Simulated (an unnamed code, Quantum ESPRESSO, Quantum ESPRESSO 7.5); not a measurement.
**1T-MgF2, 1 layer: biaxial strain by an ASE script**

Aim: band edges, gap and stiffness of 1T-MgF2, 1 layer under biaxial strain.

Program: Quantum ESPRESSO 7.5. Level of theory: plane-wave DFT, PBE, GBRV ultrasoft pseudopotentials (geometry by the unnamed code with PAW datasets; geometry under PBE). Results are calculated unless marked as measured.

## (1) Starting point

The cell holds 3 atoms: 2 F and 1 Mg. Cell: a = 3.100 Å, b = 3.100 Å, c = 16.789 Å, α = 90.0°, β = 90.0°, γ = 120.0°. It derives from MgF2. Vacuum lies along c.

This sheet is a model structure: its symmetry is held, and its stability is not tested here.

## (2) Geometry from the unnamed code

The geometry comes first, from a plane-wave PAW code, so that the later runs on this slab share one structure.

input.yaml reads:

```yaml
crystal:
  lattice:
    - [3.1, 0.0, 0.0]
    - [-1.55, 2.6846787517, 0.0]
    - [0.0, 0.0, 16.788854382]
  atoms:
    - { symbol: F, position: [0.6666666667, 0.3333333333, 0.446724942] }
    - { symbol: Mg, position: [0.0, 0.0, 0.5] }
    - { symbol: F, position: [0.3333333333, 0.6666666667, 0.553275058] }
kpoints:
  mp_grid: { grid: [12, 12, 1] }
hamiltonian:
  xc: pbe
scf:
  occupations: { method: fermi_dirac, width: 0.05 }
  convergence: { dr2_threshold: 1.0e-08 }
efield:
  axis: 3
  dipole_correction: true
  ramp_position: 0.97
  ramp_width: 0.04
relax:
  f_tol: 0.01
  cell: { fix: [c, alpha, beta] }
output:
  write_potential: true
  write_density: true
  volumetric_format: npy
```

Started as:

```
> dft run input.yaml --threads 2 --pin off --max-ram 4096MiB --backend cpu --events-out ev --progress --plain --runs-dir out
```

Numbers of over 12 decimals in the logs are rounded to 6 here.

Output:

```text
Warning: relax.cell: scf.convergence.dr2_threshold = 1e-8 eV is looser than the 3e-10 eV advised for a relaxation that steers and ends on the stress (1e-10 eV for each atom of the cell: 3). What an SCF threshold leaves in a stress goes as its square root, and in the free energy as the threshold itself, and one threshold admits the most on a small cell: [figures from the program's tests cut] Set scf.convergence.dr2_threshold to 3e-10 eV or tighter. The threshold is an SCF's pass mark: one that does not reach it within its budget of iterations ends unconverged, or closes short of it on a stop that the run arms, and scf.convergence.dr2_threshold's page says what that costs each kind of run
Engine: dft, aarch64-unknown-linux-gnu
Pseudopotentials: kind: paw
Pseudopotential: F, paw, valence charge 7, recommended cutoff 420 eV (normal), F.paw
Pseudopotential: Mg, paw, valence charge 10, recommended cutoff 420 eV (normal), Mg.paw
Functional definition: PBE
  parameter kappa = 0.804
  parameter beta = 0.066725
  exchange = pbe_x(kappa = kappa, mu = beta*pi^2/3)
  correlation = pbe_c(beta = beta)
Crystal: 3 atoms, lattice volume = 139.725 Å³
Basis set: ecut = 420 eV, 2697 PW (Γ), exchange–correlation on 48×48×240 points (8 copies of the dense FFT grid, shifted against one another)
Bands: 16, of which v1, the nominal top of the filled ones, is band 12 counted from 1 (11 counted from 0)
Symmetry: 6 space group operations
k-points: 19 of 144 (time reversal used)
Non-local potential: F, projectors of the file, l = 0: 2, l = 1: 2, l = 2: 1
Non-local potential: Mg, projectors of the file, l = 0: 3, l = 1: 2, l = 2: 1
PAW form: soft (Blöchl's): semilocal exchange-correlation on the pseudo side does not see the compensation charge
PAW one-centre angular grid: F, 110 points (default); XC on 64 Gauss nodes
PAW one-centre angular grid: Mg, 110 points (default); XC on 64 Gauss nodes
Initial density: superposition of atomic densities (neutral atoms: chi_scale 0, normalization atom), corrected by the library's trained network
Initial wavefunctions: pseudopotential atomic-orbital guess
Functional: x = pbe(κ = 0.804, μ = 0.219515), c = pbe(β = 0.066725)
SCF iter   1: F=—  HF=-3545.214023 eV  |F-HF|=—  |Δ(HF+E_count)|=         —  Δρ=7.62e-4  dr2=1.71e-3  ethr=1.77e-3  p=-0.000 e·Å  D=-3.72e-4 V/Å  ΔV_dip=0.01 eV  dr2_dipole=8.53e-8  V_vac-E_F(+/−)=5.42/5.41 eV  ⟨swp⟩=6.5  Hψ=1782  notcnv=0
efield: sawtooth ramp at fractional position 0.9700 (set: `efield.ramp_position`, or a place that a band, a saddle search or an elastic batch's reference lends), width 0.0400; the density the first Hamiltonian is built on has a dipole p = -0.000 e·Å; the dipole correction subtracts the counter field D = -3.72e-4 V/Å, which shifts the + side's vacuum level by +0.01 eV against the − side's; the planar-averaged density in the ramp window peaks in size at 5.0e-5 e/Å³
preconditioner: auto → none  [insulator: Δε(μ)=7.482 eV  Ē_g=17.707 eV  σ=0.050 eV  W_gap=1.00  n_scr=10 (ndim 8)  ℏωp=12.6 eV  f_vac=0.740  D(μ)=0.00/eV (n_scr^D=0)  ε∞_Penn≈1.5]
SCF iter   2: F=—  HF=-3545.214536 eV  |F-HF|=—  |Δ(HF+E_count)|=   5.13e-4  Δρ=4.25e-4  dr2=2.64e-4  ethr=7.15e-6  p=-0.000 e·Å  D=-1.37e-4 V/Å  ΔV_dip=0.00 eV  dr2_dipole=7.48e-9  V_vac-E_F(+/−)=5.58/5.58 eV  ⟨swp⟩=3.5  Hψ=850  notcnv=0
SCF iter   3: F=—  HF=-3545.214496 eV  |F-HF|=—  |Δ(HF+E_count)|=   3.94e-5  Δρ=2.97e-4  dr2=8.62e-5  ethr=1.10e-6  p=-0.000 e·Å  D=-4.44e-5 V/Å  ΔV_dip=0.00 eV  dr2_dipole=1.13e-9  V_vac-E_F(+/−)=5.68/5.68 eV  ⟨swp⟩=2.0  Hψ=501  notcnv=0
SCF iter   4: F=—  HF=-3545.214500 eV  |F-HF|=—  |Δ(HF+E_count)|=   3.39e-6  Δρ=5.29e-5  dr2=4.22e-6  ethr=3.59e-7  p=-0.000 e·Å  D=-1.59e-5 V/Å  ΔV_dip=0.00 eV  dr2_dipole=1.37e-10  V_vac-E_F(+/−)=5.69/5.69 eV  ⟨swp⟩=2.1  Hψ=460  notcnv=0
SCF iter   5: F=—  HF=-3545.214522 eV  |F-HF|=—  |Δ(HF+E_count)|=   2.29e-5  Δρ=9.24e-6  dr2=6.46e-8  ethr=1.76e-8  p=0.000 e·Å  D=1.40e-6 V/Å  ΔV_dip=-0.00 eV  dr2_dipole=7.24e-13  V_vac-E_F(+/−)=5.71/5.71 eV  ⟨swp⟩=2.0  Hψ=481  notcnv=0
SCF iter   6: F=-3545.214523 eV  HF=-3545.214523 eV  |F-HF|=8.70e-10  |Δ(HF+E_count)|=   8.80e-7  Δρ=1.42e-6  dr2=9.37e-10  ethr=4.17e-11  p=0.000 e·Å  D=2.83e-6 V/Å  ΔV_dip=-0.00 eV  dr2_dipole=3.82e-13  V_vac-E_F(+/−)=5.71/5.71 eV  ⟨swp⟩=9.7  Hψ=1997  notcnv=0
SCF 1 converged in 6 iterations: F = -3545.214523 eV  dr2 = 9.37e-10
  greatest PAW one-centre occupation: 1.000 electrons in one spin orbital (limit 2), on the Mg atom at site 1 (counted from 0), in its partial waves of l = 0
relax step   1: F+E_penalty+E_count = -3545.21452334 eV  Δ(F+E_penalty+E_count) = +0.000e0 eV  max|allowed force component| = 5.406e-1 eV/Å  Δτ_max = 0.0000 Å  P = +0.995 GPa  Ω = 139.725 Å³  fix = [c, alpha, beta]  reactions: c +1.096 GPa  (6 SCF iters, accepted)
Crystal: 3 atoms, lattice volume = 138.998 Å³
Initial density: handed on by an earlier stage of this run
Initial wavefunctions: those handed on with the density
iter 1 solved again at ethr=3.24e-5 eV; its pass at ethr=3.10e-3 eV (dr2=7.77e-3 eV) is discarded
SCF iter   1: F=—  HF=-3545.240162 eV  |F-HF|=—  |Δ(HF+E_count)|=         —  Δρ=2.05e-3  dr2=7.81e-3  ethr=3.24e-5  p=0.000 e·Å  D=3.17e-6 V/Å  ΔV_dip=-0.00 eV  dr2_dipole=2.74e-12  V_vac-E_F(+/−)=5.73/5.73 eV  ⟨swp⟩=2.1  Hψ=1776  notcnv=0
efield: sawtooth ramp at fractional position 0.9700 (set: `efield.ramp_position`, or a place that a band, a saddle search or an elastic batch's reference lends), width 0.0400; the density the first Hamiltonian is built on has a dipole p = 0.000 e·Å; the dipole correction subtracts the counter field D = 3.17e-6 V/Å, which shifts the + side's vacuum level by -0.00 eV against the − side's; the planar-averaged density in the ramp window peaks in size at 2.3e-6 e/Å³
preconditioner: auto → none  [insulator: Δε(μ)=7.490 eV  Ē_g=17.713 eV  σ=0.050 eV  W_gap=1.00  n_scr=10 (ndim 8)  ℏωp=12.6 eV  f_vac=0.738  D(μ)=0.00/eV (n_scr^D=0)  ε∞_Penn≈1.5]
SCF iter   2: F=—  HF=-3545.236701 eV  |F-HF|=—  |Δ(HF+E_count)|=   3.46e-3  Δρ=5.77e-4  dr2=3.22e-4  ethr=3.24e-5  p=0.000 e·Å  D=1.83e-6 V/Å  ΔV_dip=-0.00 eV  dr2_dipole=3.91e-13  V_vac-E_F(+/−)=5.84/5.84 eV  ⟨swp⟩=2.0  Hψ=494  notcnv=0
SCF iter   3: F=—  HF=-3545.236610 eV  |F-HF|=—  |Δ(HF+E_count)|=   9.12e-5  Δρ=2.47e-4  dr2=2.62e-5  ethr=1.34e-6  p=0.000 e·Å  D=2.54e-6 V/Å  ΔV_dip=-0.00 eV  dr2_dipole=7.90e-13  V_vac-E_F(+/−)=5.85/5.85 eV  ⟨swp⟩=2.0  Hψ=422  notcnv=0
[...]
SCF iter   4: F=—  HF=-3545.241900 eV  |F-HF|=—  |Δ(HF+E_count)|=   6.68e-6  Δρ=6.74e-5  dr2=1.29e-6  ethr=1.22e-7  p=0.000 e·Å  D=1.65e-6 V/Å  ΔV_dip=-0.00 eV  dr2_dipole=5.89e-17  V_vac-E_F(+/−)=5.93/5.93 eV  ⟨swp⟩=2.0  Hψ=450  notcnv=0
SCF iter   5: F=—  HF=-3545.241915 eV  |F-HF|=—  |Δ(HF+E_count)|=   1.55e-5  Δρ=6.66e-6  dr2=3.22e-8  ethr=5.39e-9  p=0.000 e·Å  D=1.68e-6 V/Å  ΔV_dip=-0.00 eV  dr2_dipole=1.60e-14  V_vac-E_F(+/−)=5.93/5.93 eV  ⟨swp⟩=2.4  Hψ=493  notcnv=0
SCF iter   6: F=-3545.241915 eV  HF=-3545.241915 eV  |F-HF|=3.15e-10  |Δ(HF+E_count)|=   1.26e-8  Δρ=6.79e-7  dr2=2.20e-10  ethr=4.17e-11  p=0.000 e·Å  D=1.53e-6 V/Å  ΔV_dip=-0.00 eV  dr2_dipole=4.51e-14  V_vac-E_F(+/−)=5.93/5.93 eV  ⟨swp⟩=9.3  Hψ=1923  notcnv=0
SCF 3 converged in 6 iterations: F = -3545.241915 eV  dr2 = 2.20e-10
relax step   3: F+E_penalty+E_count = -3545.24191515 eV  Δ(F+E_penalty+E_count) = -5.269e-3 eV  max|allowed force component| = 2.087e-2 eV/Å  Δτ_max = 0.0162 Å  P = +0.139 GPa  Ω = 139.856 Å³  energy of the carried Pulay correction = -1.378e-4 eV  fix = [c, alpha, beta]  reactions: c +0.032 GPa  (6 SCF iters, accepted)
[...]
relax step   4: F+E_penalty+E_count = -3545.24165317 eV  Δ(F+E_penalty+E_count) = +2.620e-4 eV  max|allowed force component| = 2.417e-3 eV/Å  Δτ_max = 0.0005 Å  P = +0.010 GPa  Ω = 140.547 Å³  energy of the carried Pulay correction = -8.657e-4 eV  fix = [c, alpha, beta]  reactions: c -0.025 GPa  (5 SCF iters, accepted)
Initial wavefunctions: pseudopotential atomic-orbital guess (no wavefunctions were taken with the density)
iter 1 solved again at ethr=2.84e-7 eV; its pass at ethr=3.10e-3 eV (dr2=6.82e-5 eV) is discarded
SCF iter   1: F=—  HF=-3545.242498 eV  |F-HF|=—  |Δ(HF+E_count)|=         —  Δρ=3.71e-5  dr2=2.67e-7  ethr=2.84e-7  p=0.000 e·Å  D=1.95e-6 V/Å  ΔV_dip=-0.00 eV  dr2_dipole=2.61e-14  V_vac-E_F(+/−)=5.93/5.93 eV  ⟨swp⟩=4.0  Hψ=2770  notcnv=0
efield: sawtooth ramp at fractional position 0.9700 (set: `efield.ramp_position`, or a place that a band, a saddle search or an elastic batch's reference lends), width 0.0400; the density the first Hamiltonian is built on has a dipole p = 0.000 e·Å; the dipole correction subtracts the counter field D = 1.95e-6 V/Å, which shifts the + side's vacuum level by -0.00 eV against the − side's; the planar-averaged density in the ramp window peaks in size at 1.3e-6 e/Å³
preconditioner: auto → none  [insulator: Δε(μ)=7.439 eV  Ē_g=17.705 eV  σ=0.050 eV  W_gap=1.00  n_scr=10 (ndim 8)  ℏωp=12.5 eV  f_vac=0.737  D(μ)=0.00/eV (n_scr^D=0)  ε∞_Penn≈1.5]
SCF iter   2: F=—  HF=-3545.242539 eV  |F-HF|=—  |Δ(HF+E_count)|=   4.11e-5  Δρ=1.55e-5  dr2=7.42e-8  ethr=1.11e-9  p=0.000 e·Å  D=1.82e-6 V/Å  ΔV_dip=-0.00 eV  dr2_dipole=2.64e-14  V_vac-E_F(+/−)=5.93/5.93 eV  ⟨swp⟩=2.6  Hψ=555  notcnv=0
SCF iter   3: F=—  HF=-3545.242548 eV  |F-HF|=—  |Δ(HF+E_count)|=   9.58e-6  Δρ=7.50e-6  dr2=1.09e-8  ethr=3.09e-10  p=0.000 e·Å  D=1.97e-6 V/Å  ΔV_dip=-0.00 eV  dr2_dipole=9.74e-15  V_vac-E_F(+/−)=5.93/5.93 eV  ⟨swp⟩=2.0  Hψ=418  notcnv=0
iter 4 met the thresholds in force, and the SCF goes on: an eigenvalue changes by 9.43 meV, over its tolerance of 3.16 meV (output.eigenvalues, Limitations)
SCF iter   4: F=-3545.242553 eV  HF=-3545.242553 eV  |F-HF|=9.35e-8  |Δ(HF+E_count)|=   4.28e-6  Δρ=5.50e-7  dr2=1.13e-10  ethr=4.17e-11  p=0.000 e·Å  D=1.90e-6 V/Å  ΔV_dip=-0.00 eV  dr2_dipole=7.69e-16  V_vac-E_F(+/−)=5.93/5.93 eV  ⟨swp⟩=14.1  Hψ=2366  notcnv=0
SCF iter   5: F=-3545.242553 eV  HF=-3545.242553 eV  |F-HF|=4.73e-9  |Δ(HF+E_count)|=   8.88e-8  Δρ=1.05e-7  dr2=5.46e-12  ethr=1.00e-12  p=0.000 e·Å  D=1.93e-6 V/Å  ΔV_dip=-0.00 eV  dr2_dipole=6.19e-15  V_vac-E_F(+/−)=5.93/5.93 eV  ⟨swp⟩=6.3  Hψ=1884  notcnv=0
SCF 5 converged in 5 iterations: F = -3545.242553 eV  dr2 = 5.46e-12
relax step   5: F+E_penalty+E_count = -3545.24255269 eV  Δ(F+E_penalty+E_count) = -8.995e-4 eV  max|allowed force component| = 2.370e-3 eV/Å  Δτ_max = 0.0000 Å  P = +0.024 GPa  Ω = 140.547 Å³  fix = [c, alpha, beta]  reactions: c -0.006 GPa  stress off target by 3.94e-2 GPa on what of the cell is left free  SCF on the basis re-selected at this cell (its energy is not comparable with the rows above)  (5 SCF iters)
basis re-selected at this cell: Δ(F+E_penalty+E_count) = -8.995e-4 eV, ΔP = +0.014 GPa vs the last step (what re-selecting the basis moved, of the pressure what is left beyond the Pulay correction that the steps carried, after the strain that the cell walked since its last selection, with what the two solves' SCF thresholds leave and, on support functions, any second-order correction that the steps lacked; it is no m [...]
WARN: The output density's exchange-correlation potential varies sharply where the density is thin. Do not read a vacuum level from v_tot or v_xc, or from such a field of the output density. On a cell that repeats whose density bears no net charge and no dipole along the vacuum's axis use v_es (v_loc + v_h of the components); under efield.dipole_correction with no amplitude use v_es + v_field, which holds any externa [...]
SCF converged after 5 iterations
an eigenvalue changed by more than its tolerance at an iteration that met the thresholds in force, so the SCF went on 1 time: the last check found none over its tolerance
Free energy (F): -3545.242553 eV
Harris-Foulkes:  -3545.242553 eV  (|F-HF|=4.73e-9)
Internal energy: -3545.242553 eV  (E = F + TS)
E sigma→0 (E₀):  -3545.242553 eV
Fermi energy:    -3.160770 eV
Dipole field:    D = 0.000002 V/Å  (p = 0.000001 e·Å, saw-weighted, corrected)
Work function:   Φ+ = 5.9296 eV   Φ− = 5.9297 eV
Levels:          The Fermi level and band energies are counted from a zero that moves with the ramp; work functions are not
--- Per-component energies (eV) ---
  E_band       = -627.221081
  E_kinetic    = 492.417132
  E_local      = -14547.326819  (includes V_loc(G=0)·N_el)
  E_nonlocal   = 241.636281
  E_hartree    = 6795.127320
  E_xc         = -190.099646
  E_vxc        = -243.890530  (∫ρ·V_xc dr)
  E_paw        = -693.730282  (= ΣΔE_a)
  E_vpaw       = -160.315942  (= ΣTr[D̂ρ^β])
  E_aug_tail   = 0.004185  (compensation charges beyond the density's cutoff)
  E_efield     = 0.000000  (sawtooth field / dipole correction)
  E_vefield    = -0.000007  (∫n·V_field dr)
  E_ewald      = 4356.729277
  E_smearing   = -0.000000  (= −TS)
  E_closure    = 0.000000  (closes the sum)
  Σ components = -3545.242553   (vs F -3545.242553, Δ=0.00e0)
--- Forces (eV/Å), atoms counted from 1 ---
  atom   1  F      0.00000000     0.00000000     0.00236995
  atom   2  Mg     0.00000000    -0.00000000    -0.00000174
  atom   3  F      0.00000000     0.00000000    -0.00236831
  max |Σ_I F_I| component: 9.04e-8 eV/Å
--- Stress (GPa, compression-positive) ---
        0.039357       0.000000       0.000000
        0.000000       0.039357       0.000000
        0.000000       0.000000      -0.006167
  P = ⅓ Tr σ = 0.0242 GPa (0.242 kbar)
--- Band table (eV; the first three rows and the last of 19) ---
  k-point 0: bands = [... 8 lower, -8.0057, -7.3659, -7.3659, -7.2120, 0.4650, 2.0160, 2.7832, 3.8256]
  k-point 1: bands = [... 8 lower, -8.0307, -7.4679, -7.3782, -7.1329, 0.6971, 2.1554, 2.9307, 3.9788]
  k-point 2: bands = [... 8 lower, -8.0970, -7.6775, -7.4123, -7.0212, 1.3307, 2.5681, 3.3715, 4.4283]
  k-point 18: bands = [... 8 lower, -9.1205, -8.0113, -7.2325, -7.2325, 6.5345, 7.1172, 7.1172, 7.3853]
--- Relaxed structure (4 steps of the walk, 4 accepted, 1 SCFs on fresh bases) ---
  F+E_penalty+E_count = -3545.24255269 eV   max|allowed force component| = 2.370e-3 eV/Å   (the final SCF, on the basis selected at the relaxed cell)
  cell:  # Å, volume = 140.5468 Å³
    - [3.109100, 0.0, 0]
    - [-1.554550, 2.692559, 0]
    - [0, 0, 16.788854382]
  atoms:
    - { symbol: F, position: [0.666667, 0.333333, 0.443852] }
    - { symbol: Mg, position: [0, 0, 0.500000] }
    - { symbol: F, position: [0.333333, 0.666667, 0.556148] }
```

It took 7 s on 2 threads of Arm Neoverse V2, shared host; peak memory 0.39 GiB; 13 s of CPU time.

The steps of the relaxation:

| step | energy less that of the first step (eV) | largest force component (eV/Å) | pressure (GPa) | volume (Å³) |
| --- | --- | --- | --- | --- |
| 1 | 0.0000 | 0.5406 | 1.00 | 139.73 |
| 2 | -0.0221 | 0.2259 | 0.59 | 139.00 |
| 3 | -0.0274 | 0.0209 | 0.14 | 139.86 |
| 4 | -0.0271 | 0.0024 | 0.01 | 140.55 |
| 5* | -0.0280 | 0.0024 | 0.02 | 140.55 |

Relaxation steps marked * repeat the geometry before them on a plane-wave basis chosen anew for their cell, so energy and pressure can jump there.

| cell as run | before | after | change |
| --- | --- | --- | --- |
| a (Å) | 3.100 | 3.109 | +0.3 % |
| b (Å) | 3.100 | 3.109 | +0.3 % |

The atoms that moved most (Å, along periodic axes as changes of fractional coordinates times the final cell, across vacuum about the mean position):

| atom | dx | dy | dz | length |
| --- | --- | --- | --- | --- |
| F3 | 0.000 | 0.000 | 0.048 | 0.048 |
| F1 | 0.000 | 0.000 | -0.048 | 0.048 |

The relaxed structure:

```xyz
3
Lattice="3.1091 0.0000 0.0000 -1.5545 2.6926 0.0000 0.0000 0.0000 16.7889" Properties=species:S:1:pos:R:3
F     1.5545    0.8975    7.4518
Mg    0.0000    0.0000    8.3944
F     0.0000    1.7950    9.3371
```

This step gave:

```
free energy                                                      : -3545.2426 eV
Fermi energy                                                     : -3.161 eV
gap by band count                                                : 7.439 eV
symmetry operations                                              : 6
dipole along the normal                                          : 1.40e-6 e·Å
vacuum level at the upper face over a Fermi level inside the gap : 5.930 eV
vacuum level at the lower face over a Fermi level inside the gap : 5.930 eV
```

(Continued in part 2 of 2.)

[Logs are printed without paths, hosts, clocks, repeated set-up lines and the standing remarks that a program may print on its own settings, such as how far it seeks lower states.]

[Hosts, paths, dates, database ids (printed as entryN), source tags and the programs' standing remarks are cut or masked in the printed files.]

[Maps of the electrostatic potential energy from the unnamed code leave out the sawtooth potential of an applied field or a dipole correction, so their vacuum need not be flat; planar profiles and work functions include it.]
